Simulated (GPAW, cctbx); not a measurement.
# How far are the atoms of AlFe from free atoms?

Aim: compute the bonding part of the density of AlFe, find which reflections carry it, and see how it biases an ordinary refinement.

The structure was built from the caesium chloride structure type, with a starting volume within about 10 % of a database entry's, and then relaxed; it need not be the stable form. All numbers below are calculated.

### 1. Find the equilibrium geometry

The density hangs on the geometry, so cell and atoms are relaxed first, with the symmetry held. The cutoff is set higher than for the density because stress converges slowly with plane waves.

Settings: GPAW 26.7.0, PBE, 570 eV, 6×6×6 k-points, Fermi–Dirac width 0.1 eV, spin-polarised, BFGS to 0.03 eV/Å.

```text
cell
1.0
     2.979612636    0.000000000    0.000000000
     0.000000000    2.979612636    0.000000000
     0.000000000    0.000000000    2.979612636
Al Fe
1 1
Direct
0.000000000 0.000000000 0.000000000
0.500000000 0.500000000 0.500000000
```

```console
$ OMP_NUM_THREADS=1 mpirun -n 4 gpaw python run.py > gpaw.log
```

```text
BFGS:    0      -13.312529        1.155966
BFGS:    1      -13.363098        0.889961
BFGS:    2      -13.428412        0.126993
BFGS:    3      -13.429682        0.012492
cell  2.8845 2.8845 2.8845  90.00 90.00 90.00
volume 24.001 A^3, largest force 0.000 eV/A, largest stress 0.17 GPa
```

After 3 steps the volume has changed by -9.3 % and the energy by -0.117 eV; the largest stress left is 0.17 GPa. It took 20 s on 4 cores of Arm Neoverse V1 (shared host), peak memory 0.68 GiB.

Relaxed structure: Pm-3m (no. 221), a = 2.8845 Å, b = 2.8845 Å, c = 2.8845 Å, α = 90.00°, β = 90.00°, γ = 90.00°.

```csv
atom,mult.,x,y,z
Fe1,1,1/2,1/2,1/2
Al1,1,0,0,0
```

### 2. The all-electron density

X-rays see the whole electron density, so the PAW density is rebuilt with its core regions. Subtracting spherical free atoms from the same code cancels the cores and leaves the deformation density Δρ, the part due to bonding.

Settings: PBE, 450 eV, 8×8×8 k-points, Fermi–Dirac width 0.1 eV, spin-polarised; primitive cell of 2 atoms.

```console
$ OMP_NUM_THREADS=1 mpirun -n 4 gpaw python run.py > gpaw.log
```

```text
|iter:   1|       0s |  -12.901878 | +0.48 |       |  +3.0107|
|iter:   2|       1s |  -12.920707 | -1.50 | -0.84 |  +2.9588|
|iter:   3|       1s |  -13.353160 | -1.78 | -0.86 |  +2.2297|
...
|iter:  10|       3s |  -13.337810c| -5.60 | -3.09 |  +0.7327|
|iter:  11|       4s |  -13.337843c| -7.04 | -3.38 |  +0.7374|
|iter:  12|       4s |  -13.337836c| -7.53c| -4.22c|  +0.7368|
```

```text
grid (30, 30, 30)  electrons 39.000  moved by bonding 0.371 e
deformation density beyond 0.5 A of the nuclei: max 0.228, min -0.231 e/A^3
atom        x       y       z   Voronoi charge  moment
Fe1    0.5000  0.5000  0.5000     -0.166       0.76
Al2    0.0000  0.0000  0.0000      0.166      -0.03
mean inner potential of superposed free atoms 25.320 V
total magnetic moment 0.737 muB
```

Deformation density in a plane through the shortest contact of the Fe atom at the origin, in 0.01 e/Å³ (clipped at ±99); x from -1.6 to 4.1 Å, y from 2.4 down to -2.4 Å:

```text
  .  37   6   1  -3  -7   .   .  -7  -2   2   8   .   .   .   8
  . -14   1   1  -2  -7   .   .  -6  -1   1   3  15   . -23   1
  2  -4   0   2   0  -3  -6  -6  -3   0   2   2   5   4  -4   0
  1   1   2   2   1   1   0   0   0   1   0   1   1   1   1   2
  1   2   1  -3   1   5   2   2   1  -2  -5  -5  -3   0   2   1
 -2   1   1 -13   .  22   3   2   0  -6  -6   .  -7  -3   1   1
 -3   1   5  36   .   .  13   3  -1  -7   .   .  -6  -4   1   4
 -2   1   2  10   . -38  -1   1   0  -5  -6   .  -7  -3   1   2
  0   2   1   4   5  -3  -1   2   2  -1  -4  -5  -4  -1   1   1
  1   0   0   1   1   1   2   2   1   2   1   0   0   1   0   0
 -2  -5  -6  -4  -1   2   1  -2  -3   7   3   1   1  -1  -4  -6
 -5  -7   .  -6  -5   1   2  -1   .   .   8   2   1  -4  -7   .
 -6   .   .   .  -6   0   3  19   .   .  27   4   1  -5   .   .
```

Atoms in or within 0.15 Å of the plane: Fe (3.3, 2.4), Fe (1.7, -2.4), Fe (0.0, 0.0), Al (2.5, 0.0), Al (0.8, 2.4), Al (-0.8, -2.4) Å. Dots mark points within about 0.45 Å of a nucleus; large values next to them are atomic features.

Fe gains most (-0.17 e) and Al loses most (+0.17 e), as electronegativity suggests. Along the shortest contact from the Fe atom at the map's origin, Fe–Al at 2.50 Å, Δρ is +0.01 e/Å³ at the midpoint; the highest value on the line, +0.33, lies at the edge of the range, 0.5 Å from Fe, and is an atomic rather than a bond feature: little piles up between the atoms. At the midpoints of other shortest contacts it is +0.03 (Fe–Fe, 2.88 Å) and +0.01 (Al–Al, 2.88 Å) e/Å³. Point values carry grid noise of about 0.01 e/Å³. The cell's moment is 0.74 μB; the largest inside an atomic sphere is 0.76 μB. The run needed 12 iterations, 8.5 s.

### 3. Structure factors

The Fourier components of Δρ, added to those of the free atoms, give the static X-ray structure factors; the Mott–Bethe relation turns them into the Fourier components V of the potential that fast electrons feel.

```text
static structure factors of the conventional cell: F in electrons, V (Mott-Bethe) in volts
   h  k  l      d  |F| table  |F| free   |F| DFT   change   |V| free  |V| DFT  change %
   0  1  0  2.8845    11.376    11.309    11.472    0.162     2.686    2.429     -9.6
   0  1  1  2.0396    27.046    26.933    26.840   -0.093     9.587    9.662      0.8
   1  1  1  1.6654     8.866     8.800     8.804    0.003     2.224    2.223     -0.1
   0  2  0  1.4423    22.676    22.602    22.561   -0.041     6.514    6.530      0.3
   0  2  1  1.2900     7.270     7.266     7.218   -0.048     1.822    1.837      0.8
   1  2  1  1.1776    19.712    19.678    19.709    0.030     5.117    5.109     -0.2
   0  2  2  1.0198    17.504    17.494    17.518    0.023     4.272    4.267     -0.1
   0  3  0  0.9615     5.625     5.659     5.539   -0.120     1.296    1.317      1.6
   1  2  2  0.9615     5.625     5.659     5.650   -0.009     1.296    1.298      0.1
   0  3  1  0.9122    15.797    15.807    15.755   -0.052     3.685    3.694      0.2
```

The largest X-ray change is +0.16 e on 010, 1.4 % of |F|. For electrons V goes as (Z − F)/g², so a change of F counts against Z − F, which is small at low angle and wherever the atoms' terms cancel: |V| of 010 moves by -9.6 % (2.69 to 2.43 V) against +1.4 % in |F|. The last three rows still change by up to 0.12 e, so the effect has not died out in this range. The tabulated Hartree–Fock atoms differ from the free DFT atoms by up to 0.11 e, so the choice of reference atom matters too.

### 4. Which functional?

The same geometry is run with other functionals, to see whether the bonding signal is larger than the spread between approximations. Free atoms are LDA for LDA and PBE otherwise; meta-GGAs and hybrids keep PBE cores. Any other changed setting is in the row's label.

| run | ΔF 010 (e) | ΔF 030 (e) | ΔF 011 (e) | q(Fe) (e) | moved (e) | time |
| --- | --- | --- | --- | --- | --- | --- |
| PBE | +0.162 | -0.120 | -0.093 | -0.166 | 0.371 | 8.5 s |
| LDA | +0.170 | -0.116 | -0.088 | -0.175 | 0.365 | 7 s |
| RPBE | +0.166 | -0.127 | -0.095 | -0.167 | 0.379 | 7.8 s |
| r2SCAN | +0.157 | -0.045 | -0.108 | -0.144 | 0.248 | 15 s |
| PBE 300 eV | +0.157 | -0.113 | -0.098 | -0.164 | 0.382 | 7 s |
| PBE 650 eV | +0.162 | -0.120 | -0.093 | -0.166 | 0.371 | 11 s |
| PBE 3×3×3 | +0.164 | -0.089 | -0.104 | -0.170 | 0.320 | 5.6 s |
| PBE 2×2×2 (unsound) | +0.110 | -0.045 | -0.099 | -0.093 | 0.222 | 5.8 s |

At the base's settings ΔF(010) spans +0.157 to +0.170 e, a spread of 8 % of the PBE value; over the three listed reflections the spread is at most 68 %, so the sign holds and the size hangs on the functional. The magnetic state differs between the runs (cell moments PBE 0.74, LDA 0.71, RPBE 0.74, r2SCAN 1.88, PBE 300 eV 0.74, PBE 650 eV 0.74, PBE 3×3×3 1.00 μB), and that enters the spread. The run marked unsound (k-mesh far too coarse) misses ΔF(010) by 0.052 e. Times are from shared hosts.

### 5. Refining ordinary atoms against data with bonding

Routine crystallography fits spherical atoms. To see the bias, intensities are simulated from tabulated atoms plus the DFT change ΔF, so that bonding alone can misfit (798 reflections of the full sphere, merged to the counts below, to 0.5 Å, 1.5 % proportional noise plus counting noise, assumed isotropic U as listed, Δρ smeared by the mean U) and refined with cctbx over different ranges.

| range | data | R1 | GooF | U Fe1 (true 0.0087) | U Al1 (true 0.0108) | largest shift (Å) | Δρ max, min (e/Å³) |
| --- | --- | --- | --- | --- | --- | --- | --- |
| all data | 36 | 0.0051 | 2.22 | 0.0087 | 0.0107 | 0.0000 | 0.15, -0.23 |
| low resolution, d > 0.84 | 11 | 0.0053 | 2.69 | 0.0089 | 0.0105 | 0.0000 | 0.06, -0.09 |
| high order, d < 0.75 | 22 | 0.0046 | 1.82 | 0.0086 | 0.0107 | 0.0000 | 0.09, -0.20 |
| occupancies free, d > 0.7 | 15 | 0.0042 | 2.33 | 0.0088 | 0.0103 | 0.0000 | 0.08, -0.08 |

With all data GooF is 2.22, so the misfit of spherical atoms stands above the noise; the top residual peak lies 0.00 Å from Fe and 2.50 Å from Al, on the atom. No U is off by more than 3 s.u. at low resolution. Symmetry fixes every coordinate, so the shifts are zero by construction. With Fe1 held at 1 and the scale free, the other occupancies refine to Al1 0.996(0.006), within three s.u. of full.

### 6. Answer

Bonding moves 0.37 e in the primitive cell of AlFe and changes the structure factors of the conventional cell in the table above by at most 0.16 e (010, 1.4 %), and among reflections above 2 % of the strongest by up to 2.1 % (030). The shortest bond, Fe–Al, has Δρ = +0.01 e/Å³ at its midpoint. At the base's settings ΔF(010) spans +0.157 to +0.170 e, a spread of 8 % of the PBE value; over the three listed reflections the spread is at most 68 %, so the sign holds and the size hangs on the functional. With all data GooF is 2.22, so the misfit of spherical atoms stands above the noise. Limits: static density, frozen cores, no spin–orbit coupling; a ferromagnetic start is the only order tried, and the real ground state may be antiferromagnetic or insulating.

[Outputs are excerpts: Python notices, other lines and further rows are left out; steps that failed or that the build refused (PBEsol, TPSS) are not shown.]

[Logs are printed without paths, hosts, clocks, repeated set-up lines and the standing remarks that a program may print on its own settings, such as how far it seeks lower states.]
